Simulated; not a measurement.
## Simulated STM of Pd(100)-(2x1)-Br, hollow site

What would an STM show on Pd(100)-(2x1)-Br, hollow site at several biases?

Method: plane-wave DFT, PBE, built-in PAW, in the first sound run; inputs show where later runs differ.

## 1. Starting point

The cell holds 9 atoms: 8 Pd and 1 Br. Its edges and angles: a = 5.501 Å, b = 2.751 Å, c = 24.622 Å, α = 90.0°, β = 90.0°, γ = 90.0°. Vacuum lies along c.

## 2. Relaxing the slab

The structure is relaxed first, because levels and dipoles at a surface follow the positions of the outer atoms.

input.yaml reads:

```yaml
crystal:
  lattice:
    - [5.5012907576, 0.0, 0.0]
    - [0.0, 2.7506453788, 0.0]
    - [0.0, 0.0, 24.6220083939]
  atoms:
    - { symbol: Pd, position: [0.25, 0.5, 0.3452196045] }
    - { symbol: Pd, position: [0.75, 0.5, 0.3452196045] }
    - { symbol: Pd, position: [0.0, 0.0, 0.4242139728] }
    - { symbol: Pd, position: [0.5, 0.0, 0.4242139728] }
    - { symbol: Pd, position: [0.25, 0.5, 0.5032083412] }
    - { symbol: Pd, position: [0.75, 0.5, 0.5032083412] }
    - { symbol: Pd, position: [0.0, 0.0, 0.5822027095] }
    - { symbol: Pd, position: [0.5, 0.0, 0.5822027095] }
    - { symbol: Br, position: [0.25, 0.5, 0.6547803955] }
kpoints:
  mp_grid: { grid: [5, 10, 1] }
hamiltonian:
  xc: pbe
scf:
  occupations: { method: fermi_dirac, width: 0.1 }
  convergence: { dr2_threshold: 1.0e-08 }
efield:
  axis: 3
  dipole_correction: true
  ramp_position: 0.97
  ramp_width: 0.06
relax:
  f_tol: 0.015
  max_steps: 90
  constraints: [{ sites: [0, 1, 2, 3] }]
output:
  write_potential: true
  write_density: true
  volumetric_format: npy
```

Started as:

```
dft run input.yaml --threads 4 --pin off --max-ram 6144MiB --backend cpu --events-out ev --progress --plain --runs-dir out
```

Numbers of over 12 decimals in the logs are rounded to 6 here.

The program printed:

```text
Engine: dft, x86_64-unknown-linux-gnu
Pseudopotentials: kind: paw
Pseudopotential: Pd, paw, valence charge 18, recommended cutoff 420 eV (normal), Pd.paw
Pseudopotential: Br, paw, valence charge 7, recommended cutoff 420 eV (normal), Br.paw
Functional definition: PBE
  parameter kappa = 0.804
  parameter beta = 0.066725
  exchange = pbe_x(kappa = kappa, mu = beta*pi^2/3)
  correlation = pbe_c(beta = beta)
Crystal: 9 atoms, lattice volume = 372.583 Å³
Basis set: ecut = 420 eV, 7285 PW (Γ), exchange–correlation on 80×40×360 points (8 copies of the dense FFT grid, shifted against one another)
Bands: 91, of which v1, the nominal top of the filled ones, is band 76 counted from 1 (75 counted from 0)
Symmetry: 4 space group operations
Space group: Pmm2 (ITA 25), of the structure as read, at distance tolerance 7.2e-5 Å
k-points: 18 of 50
Non-local potential: Pd, projectors of the file, l = 0: 2, l = 1: 2, l = 2: 2, l = 3: 1
Non-local potential: Br, projectors of the file, l = 0: 2, l = 1: 2, l = 2: 2
PAW form: soft (Blöchl's): semilocal exchange-correlation on the pseudo side does not see the compensation charge
PAW one-centre angular grid: Pd, 590 points (default); XC on 64 Gauss nodes
PAW one-centre angular grid: Br, 110 points (default); XC on 64 Gauss nodes
Initial density: superposition of atomic densities (neutral atoms: chi_scale 0, normalization atom), corrected by the library's trained network
Initial wavefunctions: pseudopotential atomic-orbital guess
Functional: x = pbe(κ = 0.804, μ = 0.219515), c = pbe(β = 0.066725)
SCF iter   1: F=—  HF=-58563.948808 eV  |F-HF|=—  |Δ(HF+E_count)|=         —  Δρ=6.52e-3  dr2=1.29e0  ethr=1.77e-3  p=0.049 e·Å  D=2.38e-2 V/Å  ΔV_dip=-0.59 eV  dr2_dipole=1.29e-1  V_vac-E_F(+/−)=4.21/4.80 eV  ⟨swp⟩=8.2  Hψ=7637  notcnv=0  defer=41
efield: sawtooth ramp at fractional position 0.9700 (set: `efield.ramp_position`, or a place that a band, a saddle search or an elastic batch's reference lends), width 0.0600; the density the first Hamiltonian is built on has a dipole p = 0.049 e·Å; the dipole correction subtracts the counter field D = 2.38e-2 V/Å, which shifts the + side's vacuum level by -0.59 eV against the − side's; the planar-averaged density in the ramp window peaks in size at 1.3e-5 e/Å³
preconditioner: auto → LDOS  [metal: Δε(μ)=0.002 eV  Ē_g=7.231 eV  σ=0.100 eV  W_gap=0.01  n_scr=72 (ndim 8)  ℏωp=17.9 eV  f_vac=0.588  D(μ)=16.33/eV (n_scr^D=152)  β→1.0]
SCF iter   2: F=—  HF=-58563.930310 eV  |F-HF|=—  |Δ(HF+E_count)|=   1.85e-2  Δρ=5.30e-3  dr2=1.59e-1  ethr=8.53e-4  p=0.047 e·Å  D=2.29e-2 V/Å  ΔV_dip=-0.56 eV  dr2_dipole=1.71e-3  V_vac-E_F(+/−)=4.60/5.16 eV  ⟨swp⟩=2.4  Hψ=2071  notcnv=0  defer=69
SCF iter   3: F=—  HF=-58563.910307 eV  |F-HF|=—  |Δ(HF+E_count)|=   2.00e-2  Δρ=1.97e-3  dr2=7.55e-2  ethr=1.05e-4  p=0.041 e·Å  D=2.01e-2 V/Å  ΔV_dip=-0.50 eV  dr2_dipole=1.99e-3  V_vac-E_F(+/−)=4.58/5.07 eV  ⟨swp⟩=2.0  Hψ=2504  notcnv=0  defer=69
SCF iter   4: F=—  HF=-58563.908223 eV  |F-HF|=—  |Δ(HF+E_count)|=   2.08e-3  Δρ=8.88e-4  dr2=8.86e-3  ethr=5.00e-5  p=0.040 e·Å  D=1.92e-2 V/Å  ΔV_dip=-0.47 eV  dr2_dipole=4.61e-5  V_vac-E_F(+/−)=4.64/5.11 eV  ⟨swp⟩=1.1  Hψ=1570  notcnv=0  defer=69
SCF iter   5: F=—  HF=-58563.908306 eV  |F-HF|=—  |Δ(HF+E_count)|=   8.33e-5  Δρ=4.04e-4  dr2=2.06e-3  ethr=5.87e-6  p=0.041 e·Å  D=1.98e-2 V/Å  ΔV_dip=-0.49 eV  dr2_dipole=1.91e-4  V_vac-E_F(+/−)=4.63/5.12 eV  ⟨swp⟩=1.9  Hψ=2175  notcnv=0  defer=69
SCF iter   6: F=—  HF=-58563.908411 eV  |F-HF|=—  |Δ(HF+E_count)|=   1.05e-4  Δρ=1.41e-4  dr2=2.55e-4  ethr=1.36e-6  p=0.041 e·Å  D=2.00e-2 V/Å  ΔV_dip=-0.49 eV  dr2_dipole=1.42e-5  V_vac-E_F(+/−)=4.62/5.12 eV  ⟨swp⟩=1.9  Hψ=2032  notcnv=0  defer=69
SCF iter   7: F=—  HF=-58563.908400 eV  |F-HF|=—  |Δ(HF+E_count)|=   1.06e-5  Δρ=5.61e-5  dr2=2.35e-5  ethr=1.69e-7  p=0.041 e·Å  D=2.01e-2 V/Å  ΔV_dip=-0.50 eV  dr2_dipole=5.30e-7  V_vac-E_F(+/−)=4.62/5.12 eV  ⟨swp⟩=1.6  Hψ=1808  notcnv=0  defer=69
SCF iter   8: F=—  HF=-58563.908491 eV  |F-HF|=—  |Δ(HF+E_count)|=   9.10e-5  Δρ=2.37e-5  dr2=5.18e-6  ethr=1.56e-8  p=0.041 e·Å  D=2.01e-2 V/Å  ΔV_dip=-0.50 eV  dr2_dipole=5.21e-8  V_vac-E_F(+/−)=4.62/5.12 eV  ⟨swp⟩=2.1  Hψ=2251  notcnv=0  defer=69
SCF iter   9: F=—  HF=-58563.908239 eV  |F-HF|=—  |Δ(HF+E_count)|=   2.52e-4  Δρ=1.29e-5  dr2=1.30e-6  ethr=3.43e-9  p=0.041 e·Å  D=2.01e-2 V/Å  ΔV_dip=-0.49 eV  dr2_dipole=3.03e-8  V_vac-E_F(+/−)=4.62/5.12 eV  ⟨swp⟩=2.0  Hψ=2091  notcnv=0  defer=69
SCF iter  10: F=—  HF=-58563.908239 eV  |F-HF|=—  |Δ(HF+E_count)|=   1.00e-7  Δρ=7.05e-6  dr2=4.48e-7  ethr=8.58e-10  p=0.041 e·Å  D=2.01e-2 V/Å  ΔV_dip=-0.49 eV  dr2_dipole=1.06e-8  V_vac-E_F(+/−)=4.62/5.12 eV  ⟨swp⟩=2.1  Hψ=2023  notcnv=0  defer=69
SCF iter  11: F=—  HF=-58563.908239 eV  |F-HF|=—  |Δ(HF+E_count)|=   1.70e-7  Δρ=3.54e-6  dr2=9.36e-8  ethr=2.97e-10  p=0.041 e·Å  D=2.01e-2 V/Å  ΔV_dip=-0.49 eV  dr2_dipole=8.35e-11  V_vac-E_F(+/−)=4.62/5.12 eV  ⟨swp⟩=1.4  Hψ=1692  notcnv=0  defer=69
SCF iter  12: F=—  HF=-58563.908239 eV  |F-HF|=—  |Δ(HF+E_count)|=   1.25e-7  Δρ=1.24e-6  dr2=1.47e-8  ethr=6.20e-11  p=0.041 e·Å  D=2.01e-2 V/Å  ΔV_dip=-0.49 eV  dr2_dipole=7.93e-10  V_vac-E_F(+/−)=4.62/5.12 eV  ⟨swp⟩=1.8  Hψ=1896  notcnv=0  defer=69
SCF iter  13: F=-58563.908239 eV  HF=-58563.908239 eV  |F-HF|=2.75e-9  |Δ(HF+E_count)|=   1.54e-8  Δρ=4.91e-7  dr2=1.72e-9  ethr=6.62e-12  p=0.041 e·Å  D=2.01e-2 V/Å  ΔV_dip=-0.49 eV  dr2_dipole=1.90e-10  V_vac-E_F(+/−)=4.62/5.12 eV  ⟨swp⟩=9.1  Hψ=10622  notcnv=0
SCF 1 converged in 13 iterations: F = -58563.908239 eV  dr2 = 1.72e-9
  greatest PAW one-centre occupation: 0.999 electrons in one spin orbital (limit 2), on the Pd atom at site 6 (counted from 0), in its partial waves of l = 0
relax step   1: F+E_penalty+E_count = -58563.90823942 eV  Δ(F+E_penalty+E_count) = +0.000e0 eV  max|allowed force component| = 8.220e-1 eV/Å  Δτ_max = 0.0000 Å  (13 SCF iters, accepted)
Initial density: handed on by an earlier stage of this run
Initial wavefunctions: those handed on with the density
iter 1 solved again at ethr=3.90e-4 eV; its pass at ethr=3.10e-3 eV (dr2=5.89e-1 eV) is discarded
SCF iter   1: F=—  HF=-58564.078289 eV  |F-HF|=—  |Δ(HF+E_count)|=         —  Δρ=7.84e-3  dr2=6.91e-1  ethr=3.90e-4  p=0.041 e·Å  D=2.01e-2 V/Å  ΔV_dip=-0.50 eV  dr2_dipole=2.14e-1  V_vac-E_F(+/−)=4.65/5.15 eV  ⟨swp⟩=1.2  Hψ=6508  notcnv=0  defer=72
[...]
SCF 3 converged in 12 iterations: F = -58564.053292 eV  dr2 = 1.69e-9
relax step   3: F+E_penalty+E_count = -58564.05329228 eV  Δ(F+E_penalty+E_count) = -2.200e-2 eV  max|allowed force component| = 1.066e-1 eV/Å  Δτ_max = 0.1069 Å  (12 SCF iters, accepted)
SCF iter   1: F=—  HF=-58564.058962 eV  |F-HF|=—  |Δ(HF+E_count)|=         —  Δρ=1.61e-3  dr2=5.00e-2  ethr=2.56e-4  p=0.022 e·Å  D=1.07e-2 V/Å  ΔV_dip=-0.26 eV  dr2_dipole=2.06e-2  V_vac-E_F(+/−)=4.86/5.12 eV  ⟨swp⟩=4.2  Hψ=3936  notcnv=0  defer=67
efield: sawtooth ramp at fractional position 0.9700 (set: `efield.ramp_position`, or a place that a band, a saddle search or an elastic batch's reference lends), width 0.0600; the density the first Hamiltonian is built on has a dipole p = 0.022 e·Å; the dipole correction subtracts the counter field D = 1.07e-2 V/Å, which shifts the + side's vacuum level by -0.26 eV against the − side's; the planar-averaged density in the ramp window peaks in size at 3.9e-6 e/Å³
preconditioner: auto → LDOS  [metal: Δε(μ)=0.002 eV  Ē_g=7.174 eV  σ=0.100 eV  W_gap=0.01  n_scr=72 (ndim 8)  ℏωp=17.9 eV  f_vac=0.576  D(μ)=16.43/eV (n_scr^D=152)  β→1.0]
SCF iter   2: F=—  HF=-58564.057665 eV  |F-HF|=—  |Δ(HF+E_count)|=   1.30e-3  Δρ=5.96e-4  dr2=5.65e-3  ethr=3.31e-5  p=0.017 e·Å  D=8.28e-3 V/Å  ΔV_dip=-0.20 eV  dr2_dipole=1.56e-3  V_vac-E_F(+/−)=4.91/5.12 eV  ⟨swp⟩=1.7  Hψ=1966  notcnv=0  defer=67
SCF iter   3: F=—  HF=-58564.057796 eV  |F-HF|=—  |Δ(HF+E_count)|=   1.32e-4  Δρ=5.17e-4  dr2=2.19e-3  ethr=3.74e-6  p=0.016 e·Å  D=7.98e-3 V/Å  ΔV_dip=-0.20 eV  dr2_dipole=3.43e-5  V_vac-E_F(+/−)=4.92/5.12 eV  ⟨swp⟩=2.1  Hψ=2431  notcnv=0  defer=67
SCF iter   4: F=—  HF=-58564.057331 eV  |F-HF|=—  |Δ(HF+E_count)|=   4.65e-4  Δρ=1.64e-4  dr2=2.58e-4  ethr=1.45e-6  p=0.016 e·Å  D=7.67e-3 V/Å  ΔV_dip=-0.19 eV  dr2_dipole=9.49e-8  V_vac-E_F(+/−)=4.93/5.12 eV  ⟨swp⟩=2.3  Hψ=2536  notcnv=0  defer=67
SCF iter   5: F=—  HF=-58564.057300 eV  |F-HF|=—  |Δ(HF+E_count)|=   3.12e-5  Δρ=7.10e-5  dr2=5.57e-5  ethr=1.71e-7  p=0.016 e·Å  D=7.70e-3 V/Å  ΔV_dip=-0.19 eV  dr2_dipole=5.82e-7  V_vac-E_F(+/−)=4.93/5.12 eV  ⟨swp⟩=3.0  Hψ=2477  notcnv=0  defer=67
SCF iter   6: F=—  HF=-58564.057396 eV  |F-HF|=—  |Δ(HF+E_count)|=   9.60e-5  Δρ=3.63e-5  dr2=1.81e-5  ethr=3.69e-8  p=0.016 e·Å  D=7.70e-3 V/Å  ΔV_dip=-0.19 eV  dr2_dipole=9.15e-8  V_vac-E_F(+/−)=4.93/5.12 eV  ⟨swp⟩=1.5  Hψ=1591  notcnv=0  defer=67
SCF iter   7: F=—  HF=-58564.057391 eV  |F-HF|=—  |Δ(HF+E_count)|=   5.21e-6  Δρ=1.73e-5  dr2=2.52e-6  ethr=1.20e-8  p=0.016 e·Å  D=7.69e-3 V/Å  ΔV_dip=-0.19 eV  dr2_dipole=4.48e-8  V_vac-E_F(+/−)=4.93/5.12 eV  ⟨swp⟩=1.3  Hψ=1681  notcnv=0  defer=67
SCF iter   8: F=—  HF=-58564.057149 eV  |F-HF|=—  |Δ(HF+E_count)|=   2.42e-4  Δρ=5.06e-6  dr2=1.49e-7  ethr=1.67e-9  p=0.016 e·Å  D=7.69e-3 V/Å  ΔV_dip=-0.19 eV  dr2_dipole=5.51e-9  V_vac-E_F(+/−)=4.93/5.12 eV  ⟨swp⟩=1.9  Hψ=2017  notcnv=0  defer=67
SCF iter   9: F=—  HF=-58564.057149 eV  |F-HF|=—  |Δ(HF+E_count)|=   2.22e-7  Δρ=1.79e-6  dr2=2.93e-8  ethr=9.86e-11  p=0.016 e·Å  D=7.70e-3 V/Å  ΔV_dip=-0.19 eV  dr2_dipole=6.52e-10  V_vac-E_F(+/−)=4.93/5.12 eV  ⟨swp⟩=2.1  Hψ=2358  notcnv=0  defer=67
SCF iter  10: F=—  HF=-58564.057149 eV  |F-HF|=—  |Δ(HF+E_count)|=   2.98e-8  Δρ=1.14e-6  dr2=1.12e-8  ethr=6.62e-12  p=0.016 e·Å  D=7.70e-3 V/Å  ΔV_dip=-0.19 eV  dr2_dipole=1.08e-11  V_vac-E_F(+/−)=4.93/5.12 eV  ⟨swp⟩=9.1  Hψ=10671  notcnv=0
SCF iter  11: F=-58564.057149 eV  HF=-58564.057149 eV  |F-HF|=2.90e-9  |Δ(HF+E_count)|=   1.22e-8  Δρ=5.88e-7  dr2=2.51e-9  ethr=6.62e-12  p=0.016 e·Å  D=7.70e-3 V/Å  ΔV_dip=-0.19 eV  dr2_dipole=4.22e-11  V_vac-E_F(+/−)=4.93/5.12 eV  ⟨swp⟩=8.2  Hψ=9480  notcnv=0
SCF 4 converged in 11 iterations: F = -58564.057149 eV  dr2 = 2.51e-9
relax step   4: F+E_penalty+E_count = -58564.05714915 eV  Δ(F+E_penalty+E_count) = -3.857e-3 eV  max|allowed force component| = 5.023e-3 eV/Å  Δτ_max = 0.0565 Å  (11 SCF iters, accepted)
NSCF: frozen V_eff on 18 k-points
the band table was solved once a step of the walk had ended and its energy, with any forces and stress, was formed, with the checks that follow a solve (9096 applications of the Hamiltonian). They found nothing against the state; the energy, forces and stress were not computed again (output.eigenvalues in the input reference)
WARN: The output density's exchange-correlation potential varies sharply where the density is thin. Do not read a vacuum level from v_tot or v_xc, or from such a field of the output density. On a cell that repeats whose density bears no net charge and no dipole along the vacuum's axis use v_es (v_loc + v_h of the components); under efield.dipole_correction with no amplitude use v_es + v_field, which holds any externa [...]
SCF converged after 11 iterations
Free energy (F): -58564.057149 eV
Harris-Foulkes:  -58564.057149 eV  (|F-HF|=2.90e-9)
Internal energy: -58563.534916 eV  (E = F + TS)
E sigma→0 (E₀):  -58563.796033 eV
Entropy (-TS):   -0.522233 eV (-58.026 meV/atom)
Fermi energy:    3.591138 eV
Dipole field:    D = 0.007691 V/Å  (p = 0.015835 e·Å, saw-weighted, corrected)
Work function:   Φ+ = 4.9280 eV   Φ− = 5.1174 eV
Levels:          The Fermi level and band energies are counted from a zero that moves with the ramp; work functions are not
--- Per-component energies (eV) ---
  E_band       = -3416.144217
  E_kinetic    = 4241.078441
  E_local      = -257181.799224  (includes V_loc(G=0)·N_el)
  E_nonlocal   = 1812.554480
  E_hartree    = 126076.168708
  E_xc         = -1608.501882
  E_vxc        = -1789.227150  (∫ρ·V_xc dr)
  E_paw        = -32251.937211  (= ΣΔE_a)
  E_vpaw       = -2651.797125  (= ΣTr[D̂ρ^β])
  E_aug_tail   = 0.001729  (compensation charges beyond the density's cutoff)
  E_efield     = 0.000061  (sawtooth field / dipole correction)
  E_vefield    = 0.711515  (∫n·V_field dr)
  E_ewald      = 100348.899981
  E_smearing   = -0.522233  (= −TS)
  E_closure    = 0.000000  (closes the sum)
  Σ components = -58564.057149   (vs F -58564.057149, Δ=0.00e0)
--- Forces (eV/Å), atoms counted from 1 ---
  atom   1  Pd     0.00000000     0.00000000    -0.22639702
  atom   2  Pd     0.00000000     0.00000000    -0.17046355
  atom   3  Pd    -0.07620776     0.00000000     0.19581547
  atom   4  Pd     0.07620776     0.00000000     0.19581547
  atom   5  Pd     0.00000000     0.00000000     0.00306481
  atom   6  Pd     0.00000000     0.00000000    -0.00153031
  atom   7  Pd     0.00502280     0.00000000     0.00303059
  atom   8  Pd    -0.00502280     0.00000000     0.00303059
  atom   9  Br     0.00000000     0.00000000    -0.00236849
  max |Σ_I F_I| component: 2.44e-6 eV/Å
--- Band table (eV; the first three rows and the last of 18) ---
  k-point 0: bands = [... 72 lower, 3.3108, 3.3974, 3.4272, 3.5594, 3.6060, 3.6535, 4.9095, 4.9170, ... 11 higher]
  k-point 1: bands = [... 72 lower, 3.2206, 3.3583, 3.4611, 3.5324, 3.6960, 3.8171, 3.9417, 5.4448, ... 11 higher]
  k-point 2: bands = [... 72 lower, 3.2783, 3.3088, 3.4609, 3.5776, 3.5872, 3.6610, 4.5669, 6.3537, ... 11 higher]
  k-point 17: bands = [... 72 lower, 3.5152, 3.5893, 3.5973, 3.7009, 6.6174, 6.7738, 7.2258, 7.3399, ... 11 higher]
--- Relaxed structure (4 steps of the walk, 4 accepted, 0 SCFs on fresh bases) ---
  F+E_penalty+E_count = -58564.05714915 eV   max|allowed force component| = 5.023e-3 eV/Å
  atoms:
    - { symbol: Pd, position: [0.250000, 0.500000, 0.3452196045] }
    - { symbol: Pd, position: [0.750000, 0.500000, 0.3452196045] }
    - { symbol: Pd, position: [0.0, 0.0, 0.4242139728] }
    - { symbol: Pd, position: [0.500000, 0.0, 0.4242139728] }
    - { symbol: Pd, position: [0.250000, 0.500000, 0.504886] }
    - { symbol: Pd, position: [0.750000, 0.500000, 0.506482] }
    - { symbol: Pd, position: [-0.00365329, 0.0, 0.587611] }
    - { symbol: Pd, position: [0.503653, 0.0, 0.587611] }
    - { symbol: Br, position: [0.250000, 0.500000, 0.669277] }
```

Run time: 23 s. Hardware: 4 threads of AMD EPYC 9R45 (Zen 5), shared host; peak memory 1.2 GiB.

This run has no spin polarisation although its electron count is odd.

Relaxation path:

```tsv
step	energy less that of the first step (eV)	largest force component (eV/Å)
1	0.0000	0.8220
2	-0.1231	0.2893
3	-0.1451	0.1066
4	-0.1489	0.0050
```

Forces are held to the 4 operations that the run works with; a distortion that breaks them can't arise in this run.

The atoms that moved most (Å):

```tsv
atom	dx	dy	dz	length
Br9	0.000	0.000	0.357	0.357
Pd8	0.020	0.000	0.133	0.135
Pd7	-0.020	0.000	0.133	0.135
Pd6	0.000	0.000	0.081	0.081
Pd5	0.000	0.000	0.041	0.041
```

Numbers from this step:

```yaml
energy_at_zero_smearing: -58563.7960 eV
work_function_upper_face: 4.928 eV
work_function_lower_face: 5.117 eV
dipole_along_the_normal: 0.01584 e·Å
step_between_the_vacuum_levels: -0.1894 eV
```

The relaxation took 4 steps and lowered the energy by 0.15 eV; the largest force on the free atoms ends at 0.0050 eV/Å.

The work function of the upper face is 4.93 eV.

[end of part 1 of 3]

[Logs are printed without paths, hosts, clocks, repeated set-up lines and the standing remarks that a program may print on its own settings, such as how far it seeks lower states.]

[Hosts, paths, dates, database ids (printed as entryN), source tags and the programs' standing remarks are cut or masked in the printed files.]
